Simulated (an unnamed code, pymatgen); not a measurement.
**Indexing a powder pattern**

The list is the powder pattern of one crystalline phase, taken with neutrons of λ = 2.41 Å (absorption by Ir left out). It contains Ir, Sr and S. Its calculated density is 5.02 g/cm³.

Simulated with pymatgen: kinematic powder neutron diffraction, constant wavelength, bound coherent scattering lengths of natural elements, Lorentz factor 1/(sin² θ cos θ), nuclear scattering alone; no thermal factor. Listed are the 25 strongest lines between 10° and 145°, the first 20.

| 2θ (°) | d (Å) | I |
| --- | --- | --- |
| 18.233 | 7.6052 | 38.3 |
| 41.205 | 3.4245 | 95.7 |
| 43.058 | 3.2836 | 86.0 |
| 56.529 | 2.5447 | 43.7 |
| 56.762 | 2.5351 | 43.2 |
| 58.006 | 2.4853 | 20.2 |
| 62.527 | 2.3219 | 100.0 |
| 65.725 | 2.2207 | 15.4 |
| 73.813 | 2.0066 | 47.9 |
| 77.661 | 1.9218 | 72.4 |
| 78.659 | 1.9013 | 14.4 |
| 89.264 | 1.7152 | 49.2 |
| 89.459 | 1.7122 | 97.6 |
| 94.436 | 1.6418 | 62.9 |
| 108.965 | 1.4805 | 28.8 |
| 110.000 | 1.4710 | 46.5 |
| 110.284 | 1.4685 | 56.0 |
| 121.640 | 1.3802 | 13.5 |
| 121.724 | 1.3796 | 23.3 |
| 121.954 | 1.3781 | 92.6 |

Q: What are the crystal system, the lattice parameters and the possible space groups?

A cell with tetragonal axes accounts for every line: 1/d² = (h² + k²)/a² + l²/c². Least squares over the listed lines gives 1/a² = 0.046373 and 1/c² = 0.004322 Å⁻².

| 2θ (°) | 1/d² obs | hkl | 1/d² calc |
| --- | --- | --- | --- |
| 18.233 | 0.01729 | 002 | 0.01729 |
| 41.205 | 0.08527 | 103 | 0.08527 |
| 43.058 | 0.09275 | 110 | 0.09275 |
| 56.529 | 0.15443 | 105 | 0.15443 |
| 56.762 | 0.15560 | 006 | 0.15561 |
| 58.006 | 0.16190 | 114 | 0.16190 |
| 62.527 | 0.18549 | 200 | 0.18549 |
| 65.725 | 0.20278 | 202 | 0.20278 |
| 73.813 | 0.24835 | 116 | 0.24835 |
| 77.661 | 0.27076 | 213 | 0.27076 |
| 78.659 | 0.27663 | 008 | 0.27663 |
| 89.264 | 0.33992 | 215 | 0.33992 |
| 89.459 | 0.34110 | 206 | 0.34110 |
| 94.436 | 0.37098 | 220 | 0.37098 |
| 108.965 | 0.45626 | 303 | 0.45625 |
| 110.000 | 0.46212 | 208 | 0.46212 |
| 110.284 | 0.46372 | 310 | 0.46373 |
| 121.640 | 0.52498 | 1 1 10 | 0.52498 |
| 121.724 | 0.52541 | 305 | 0.52541 |
| 121.954 | 0.52659 | 226 | 0.52659 |

Cell: a = 4.6438 Å, c = 15.2103 Å; volume 328.0 Å³.

All indices obey h+k+l=2n, so the lattice is body-centred (I). The space group sets no further condition on zones or rows. Absences alone leave I4, I-4, I4/m, I422, I4mm, I-4m2, I-42m and I4/mmm; intensities must choose among them.

The cell's mass is ρV/1.6605 = 991 u, which 2 × Sr2IrS4 (495.72 u each) matches.

The structure behind the pattern is Sr₂IrS₄ in I4/mmm (no. 139):

```
site  atom  x    y       z
  2a    Ir  0    0       0
  4e    Sr  0    0  0.3561
  4e     S  0    0  0.1634
  4c     S  0  1/2       0
```

The structure is made up (other elements in a known structure type) and was relaxed with DFT (PBE) in that symmetry; it need not be stable.

Measured cost of the runs behind these results (Sr2IrS4), all on 4 threads of Arm Neoverse V2, shared host:

| program | run | level | atoms | k-mesh | cutoff | wall time |
| --- | --- | --- | --- | --- | --- | --- |
| pymatgen | neutron powder pattern | – | – | – | – | 1.1 s |
| unnamed code | cell relaxation | PBE | 7 | 8×8×8 | 420 eV | 23 s |

[Logs are printed without paths, hosts, clocks, repeated set-up lines and the standing remarks that a program may print on its own settings, such as how far it seeks lower states.]

[A formula made up here can match a known compound.]
